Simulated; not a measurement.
# Thickness series of a Hf/GaN/NbN junction, part 2 of 6

How fast does the current through Hf/GaN/NbN fall with each added layer? The lower electrode is Hf hcp(0001), the upper one NbN rock salt(111); the barrier is GaN zinc blende(111) (whole bilayers). In the first transport cell, after relaxation, the nearest pair of electrode and barrier is Hf–N at 2.48 Å, at a slant, at the lower face and N–Ga at 2.46 Å, at a slant, at the upper one. All share a net of side 3.209 Å, which strains the lower electrode by +0.3 %, the upper one by +2.7 % and the barrier by -0.3 %, against typed lattice constants near PBE's. The first steps treat the bulk electrodes alone.

PBE DFT, plane waves, PAW files (the session's first sound run).

So far: The structure; Layer spacing of the electrode, 2 atoms, electrode Hf hcp(0001); The strained electrode, 6 atoms, electrode NbN rock salt(111).

## (4) Relaxation

System of this step: Hf/GaN/NbN. The cell holds 14 atoms: 4 Hf, 5 N, 3 Ga and 2 Nb. Cell: a = 3.209 Å, b = 3.209 Å, c = 36.031 Å, α = 90.0°, β = 90.0°, γ = 120.0°. Vacuum lies along c.

Tunnelling depends exponentially on distance, so the interfaces are relaxed first. A short slab in vacuum serves: only the barrier and the layers next to it are taken over, and later cells can add or drop layers in the barrier's middle. The dipole correction removes the field that unlike faces would set up across the vacuum.

Input file input.yaml:

```yaml
crystal:
  lattice:
    - [3.209, 0.0, 0.0]
    - [-1.6045, 2.7790755207, 0.0]
    - [0.0, 0.0, 36.0309814732]
  atoms:
    - { symbol: Hf, position: [0.0, 0.0, 0.222031143] }
    - { symbol: Hf, position: [0.33333333, 0.66666667, 0.2919717553] }
    - { symbol: Hf, position: [0.0, 0.0, 0.3619123676] }
    - { symbol: Hf, position: [0.33333333, 0.66666667, 0.4318529799] }
    - { symbol: "N", position: [0.66666667, 0.33333333, 0.4788508985] }
    - { symbol: Ga, position: [0.0, 0.0, 0.4971109344] }
    - { symbol: "N", position: [0.0, 0.0, 0.5518910422] }
    - { symbol: Ga, position: [0.33333333, 0.66666667, 0.5701510781] }
    - { symbol: "N", position: [0.33333333, 0.66666667, 0.6249311858] }
    - { symbol: Ga, position: [0.66666667, 0.33333333, 0.6431912217] }
    - { symbol: "N", position: [0.0, 0.0, 0.6737205039] }
    - { symbol: Nb, position: [0.33333333, 0.66666667, 0.7084699549] }
    - { symbol: "N", position: [0.66666667, 0.33333333, 0.743219406] }
    - { symbol: Nb, position: [0.0, 0.0, 0.777968857] }
kpoints:
  mp_grid: { grid: [8, 8, 1] }
scf:
  occupations: { method: fermi_dirac, width: 0.1 }
  max_iter: 150
hamiltonian:
  xc: pbe
efield:
  axis: 3
  dipole_correction: true
relax:
  f_tol: 0.04
  max_steps: 60
output:
  forces: true
```

Launch:

```console
$ dft run input.yaml --threads 4 --pin off --max-ram 10240MiB --backend cpu --events-out ev --progress --plain --runs-dir out
```

Numbers of over 12 decimals in the logs are rounded to 6 here.

The log of the run:

```text
[...]
Crystal: 14 atoms, lattice volume = 321.326 Å³
Basis set: ecut = 420 eV, 6349 PW (Γ), exchange–correlation on 48×48×486 points (8 copies of the dense FFT grid, shifted against one another)
Bands: 117, of which v1, the nominal top of the filled ones, is band 97 counted from 1 (96 counted from 0)
Symmetry: 6 space group operations
[...]
k-points: 10 of 64 (time reversal used)
[...]
SCF iter   1: F=—  HF=-85260.846216 eV  |F-HF|=—  |Δ(HF+E_count)|=         —  Δρ=1.02e-2  dr2=2.67e1  ethr=1.77e-3  p=-0.038 e·Å  D=-2.14e-2 V/Å  ΔV_dip=0.77 eV  dr2_dipole=1.80e1  V_vac-E_F(+/−)=5.21/4.43 eV  ⟨swp⟩=7.2  Hψ=4607  notcnv=0  defer=13
efield: sawtooth ramp at fractional position 0.9500 (placed from the atoms, in the widest stretch of the axis that holds none; the zero of the levels goes with the place), width 0.1000; the density the first Hamiltonian is built on has a dipole p = -0.038 e·Å; the dipole correction subtracts the counter field D = -2.14e-2 V/Å, which shifts the + side's vacuum level by +0.77 eV against the − side's; the planar-averaged density in the ramp window peaks in size at 9.3e-5 e/Å³
[...]
SCF iter   2: F=—  HF=-85260.708013 eV  |F-HF|=—  |Δ(HF+E_count)|=   1.38e-1  Δρ=9.54e-3  dr2=1.99e0  ethr=1.77e-3  p=-0.022 e·Å  D=-1.27e-2 V/Å  ΔV_dip=0.46 eV  dr2_dipole=2.39e-1  V_vac-E_F(+/−)=4.79/4.34 eV  ⟨swp⟩=2.8  Hψ=1664  notcnv=0  defer=10
[...]
SCF iter   7: F=-85260.569213 eV  HF=-85260.569239 eV  |F-HF|=2.62e-5  |Δ(HF+E_count)|=   3.52e-5  Δρ=6.99e-5  dr2=3.65e-5  ethr=2.06e-8  p=-0.017 e·Å  D=-9.61e-3 V/Å  ΔV_dip=0.35 eV  dr2_dipole=1.64e-5  V_vac-E_F(+/−)=4.69/4.34 eV  ⟨swp⟩=5.0  Hψ=5732  notcnv=0
WARN: efield: at this solve's end the planar-averaged density reaches 1.53e-5 e/Å³ inside the ramp window [0.9222, 0.0778] (bound 1e-5 e/Å³), and -5.93e-6 e/Å³ on another of its planes; by the running means of the window's planes the mean density over a ramp is at most 1.43e-5 e/Å³, which is held to the bound (the quickstart, § The vacuum guard, A window that rings); the window's nearer edge stands 5.20 Å from this s [...]
SCF 1 converged in 7 iterations: F = -85260.569213 eV  dr2 = 3.65e-5
[...]
relax step   1: F+E_penalty+E_count = -85260.56921303 eV  Δ(F+E_penalty+E_count) = +0.000e0 eV  max|allowed force component| = 4.395e0 eV/Å  Δτ_max = 0.0000 Å  (7 SCF iters, dr2 threshold 4.00e-5 eV, accepted)
[...]
SCF iter   1: F=—  HF=-85262.172669 eV  |F-HF|=—  |Δ(HF+E_count)|=         —  Δρ=1.45e-2  dr2=1.73e1  ethr=3.10e-3  p=-0.017 e·Å  D=-9.61e-3 V/Å  ΔV_dip=0.35 eV  dr2_dipole=1.63e1  V_vac-E_F(+/−)=4.81/4.46 eV  ⟨swp⟩=5.1  Hψ=3139  notcnv=0  defer=5
efield: sawtooth ramp at fractional position 0.9500 (handed on by an earlier solve), width 0.1000; the density the first Hamiltonian is built on has a dipole p = -0.017 e·Å; the dipole correction subtracts the counter field D = -9.61e-3 V/Å, which shifts the + side's vacuum level by +0.35 eV against the − side's; the planar-averaged density in the ramp window peaks in size at 1.1e-5 e/Å³
[...]
SCF iter   2: F=—  HF=-85261.951810 eV  |F-HF|=—  |Δ(HF+E_count)|=   2.21e-1  Δρ=7.20e-3  dr2=4.08e-1  ethr=3.10e-3  p=-0.020 e·Å  D=-1.11e-2 V/Å  ΔV_dip=0.40 eV  dr2_dipole=1.09e-3  V_vac-E_F(+/−)=4.71/4.30 eV  ⟨swp⟩=2.4  Hψ=1751  notcnv=0  defer=22
[...]
SCF iter   7: F=-85261.858914 eV  HF=-85261.858941 eV  |F-HF|=2.65e-5  |Δ(HF+E_count)|=   1.36e-5  Δρ=7.83e-5  dr2=4.36e-5  ethr=5.15e-8  p=-0.013 e·Å  D=-7.18e-3 V/Å  ΔV_dip=0.26 eV  dr2_dipole=3.66e-6  V_vac-E_F(+/−)=4.60/4.34 eV  ⟨swp⟩=3.4  Hψ=5018  notcnv=0
[...]
SCF 2 converged in 7 iterations: F = -85261.858914 eV  dr2 = 4.36e-5
relax step   2: F+E_penalty+E_count = -85261.85891416 eV  Δ(F+E_penalty+E_count) = -1.290e0 eV  max|allowed force component| = 1.798e0 eV/Å  Δτ_max = 0.1948 Å  (7 SCF iters, dr2 threshold 1.00e-4 eV, accepted)
[...]
SCF iter   7: F=-85262.236568 eV  HF=-85262.236567 eV  |F-HF|=8.90e-7  |Δ(HF+E_count)|=   5.85e-6  Δρ=3.22e-5  dr2=3.35e-6  ethr=4.12e-8  p=-0.012 e·Å  D=-6.80e-3 V/Å  ΔV_dip=0.24 eV  dr2_dipole=7.41e-7  V_vac-E_F(+/−)=4.58/4.33 eV  ⟨swp⟩=4.1  Hψ=3578  notcnv=0
[...]
SCF 3 converged in 7 iterations: F = -85262.236568 eV  dr2 = 3.35e-6
relax step   3: F+E_penalty+E_count = -85262.23656792 eV  Δ(F+E_penalty+E_count) = -3.777e-1 eV  max|allowed force component| = 5.595e-1 eV/Å  Δτ_max = 0.1966 Å  (7 SCF iters, dr2 threshold 1.00e-4 eV, accepted)
[...]
relax step   4: F+E_penalty+E_count = -85262.28145945 eV  Δ(F+E_penalty+E_count) = -4.489e-2 eV  max|allowed force component| = 2.928e-1 eV/Å  Δτ_max = 0.1632 Å  (8 SCF iters, dr2 threshold 3.03e-5 eV, accepted)
[...]
relax step   5: F+E_penalty+E_count = -85262.28774011 eV  Δ(F+E_penalty+E_count) = -6.281e-3 eV  max|allowed force component| = 3.992e-2 eV/Å  Δτ_max = 0.0241 Å  (5 SCF iters, dr2 threshold 8.30e-6 eV, accepted)
[...]
SCF iter   5: F=-85262.287750 eV  HF=-85262.287750 eV  |F-HF|=6.48e-9  |Δ(HF+E_count)|=   6.27e-9  Δρ=1.21e-6  dr2=1.44e-8  ethr=5.15e-11  p=-0.011 e·Å  D=-6.35e-3 V/Å  ΔV_dip=0.23 eV  dr2_dipole=1.32e-9  V_vac-E_F(+/−)=4.57/4.34 eV  ⟨swp⟩=5.2  Hψ=4645  notcnv=0
[...]
SCF 6 converged in 5 iterations: F = -85262.287750 eV  dr2 = 1.44e-8
relax step   6: F+E_penalty+E_count = -85262.28774960 eV  Δ(F+E_penalty+E_count) = -9.488e-6 eV  max|allowed force component| = 3.983e-2 eV/Å  Δτ_max = 0.0000 Å  (5 SCF iters, accepted)
SCF converged after 5 iterations
Free energy (F): -85262.287750 eV
[...]
Internal energy: -85262.072979 eV  (E = F + TS)
E sigma→0 (E₀):  -85262.180364 eV
Entropy (-TS):   -0.214771 eV (-15.341 meV/atom)
Fermi energy:    9.180596 eV
Dipole field:    D = -0.006392 V/Å  (p = -0.011350 e·Å, saw-weighted, corrected)
Work function:   Φ+ = 4.5675 eV   Φ− = 4.3373 eV
Levels:          The Fermi level and band energies are counted from a zero that moves with the ramp; work functions are not
Vacuum region:   at the solve's end the planar-averaged density reaches 2.14e-5 e/Å³ inside the ramp window [0.9222, 0.0778] (bound 1e-5 e/Å³); by the running means of the window's planes the mean density over a ramp is at most 1.79e-5 e/Å³, which is held to the bound (the quickstart, § The vacuum guard, A window that rings)
[...]
--- Forces (eV/Å), atoms counted from 1 ---
  atom   1  Hf     0.00000000    -0.00000000     0.00278350
  atom   2  Hf    -0.00000000     0.00000000     0.00030102
  atom   3  Hf     0.00000000    -0.00000000    -0.00125354
  atom   4  Hf     0.00000000     0.00000000    -0.00687913
  atom   5  N      0.00000000    -0.00000000     0.00935526
  atom   6  Ga    -0.00000000     0.00000000    -0.02324572
  atom   7  N      0.00000000    -0.00000000     0.03123855
  atom   8  Ga     0.00000000     0.00000000    -0.01228335
  atom   9  N     -0.00000000    -0.00000000     0.01841604
  atom  10  Ga     0.00000000     0.00000000    -0.03875467
  atom  11  N     -0.00000000     0.00000000    -0.02289339
  atom  12  Nb     0.00000000     0.00000000     0.02196440
  atom  13  N      0.00000000    -0.00000000     0.03983235
  atom  14  Nb    -0.00000000     0.00000000    -0.01857119
  max |Σ_I F_I| component: 1.01e-5 eV/Å
--- Relaxed structure (6 steps of the walk, 6 accepted, 0 SCFs on fresh bases) ---
  F+E_penalty+E_count = -85262.28774960 eV   max|allowed force component| = 3.983e-2 eV/Å
  atoms:
    - { symbol: Hf, position: [1.3525688625139282e-17, -2.0958292240856208e-17, 0.219222] }
    - { symbol: Hf, position: [0.333333, 0.666667, 0.285233] }
    - { symbol: Hf, position: [1.3127161884641921e-17, -2.095829224085621e-17, 0.358624] }
    - { symbol: Hf, position: [0.333333, 0.666667, 0.426095] }
    - { symbol: N, position: [0.666667, 0.333333, 0.471922] }
    - { symbol: Ga, position: [1.3789878266077615e-17, -2.0958292240856208e-17, 0.494620] }
    - { symbol: N, position: [1.239334697899819e-17, -2.095829224085622e-17, 0.547719] }
    - { symbol: Ga, position: [0.333333, 0.666667, 0.567802] }
    - { symbol: N, position: [0.333333, 0.666667, 0.620998] }
    - { symbol: Ga, position: [0.666667, 0.333333, 0.641815] }
    - { symbol: N, position: [2.6776189494559762e-17, -2.0958292240856282e-17, 0.686856] }
    - { symbol: Nb, position: [0.333333, 0.666667, 0.719279] }
    - { symbol: N, position: [0.666667, 0.333333, 0.753861] }
    - { symbol: Nb, position: [2.0231726934290676e-17, -2.0958292240855555e-17, 0.783229] }
```

The job ended after 63 s (4 threads of Arm Neoverse V1, shared host; peak memory 1.2 GiB; 4.1 min of CPU time).

Step by step:

| step | energy less that of the first step (eV) | largest force component (eV/Å) |
| --- | --- | --- |
| 1 | 0.0000 | 4.3951 |
| 2 | -1.2897 | 1.7977 |
| 3 | -1.6674 | 0.5595 |
| 4 | -1.7122 | 0.2928 |
| 5 | -1.7185 | 0.0399 |
| 6 | -1.7185 | 0.0398 |

Forces are held to the 6 operations that the run works with; a distortion that breaks them can't arise in this run.

The atoms that moved most (Å):

| atom | dx | dy | dz | length |
| --- | --- | --- | --- | --- |
| N11 | 0.000 | 0.000 | 0.473 | 0.473 |
| Nb12 | 0.000 | 0.000 | 0.389 | 0.389 |
| N13 | 0.000 | 0.000 | 0.383 | 0.383 |
| N5 | 0.000 | 0.000 | -0.250 | 0.250 |
| Hf2 | 0.000 | 0.000 | -0.243 | 0.243 |
| Hf4 | 0.000 | 0.000 | -0.207 | 0.207 |
| Nb14 | 0.000 | 0.000 | 0.190 | 0.190 |
| N7 | 0.000 | 0.000 | -0.150 | 0.150 |

This step gave:

```
free energy  : -85262.2877 eV
Fermi energy : 9.181 eV
```

The largest force component on a free atom ends at 0.040 eV/Å. At one or more of this run's solves the program warned of density in the dipole ramp over its bound, where dipole, forces and levels can be off.

(Continued in part 3 of 6.)

[Logs are printed without paths, hosts, clocks, repeated set-up lines and the standing remarks that a program may print on its own settings, such as how far it seeks lower states.]

[Hosts, paths, dates, database ids (printed as entryN), source tags and the programs' standing remarks are cut or masked in the printed files.]
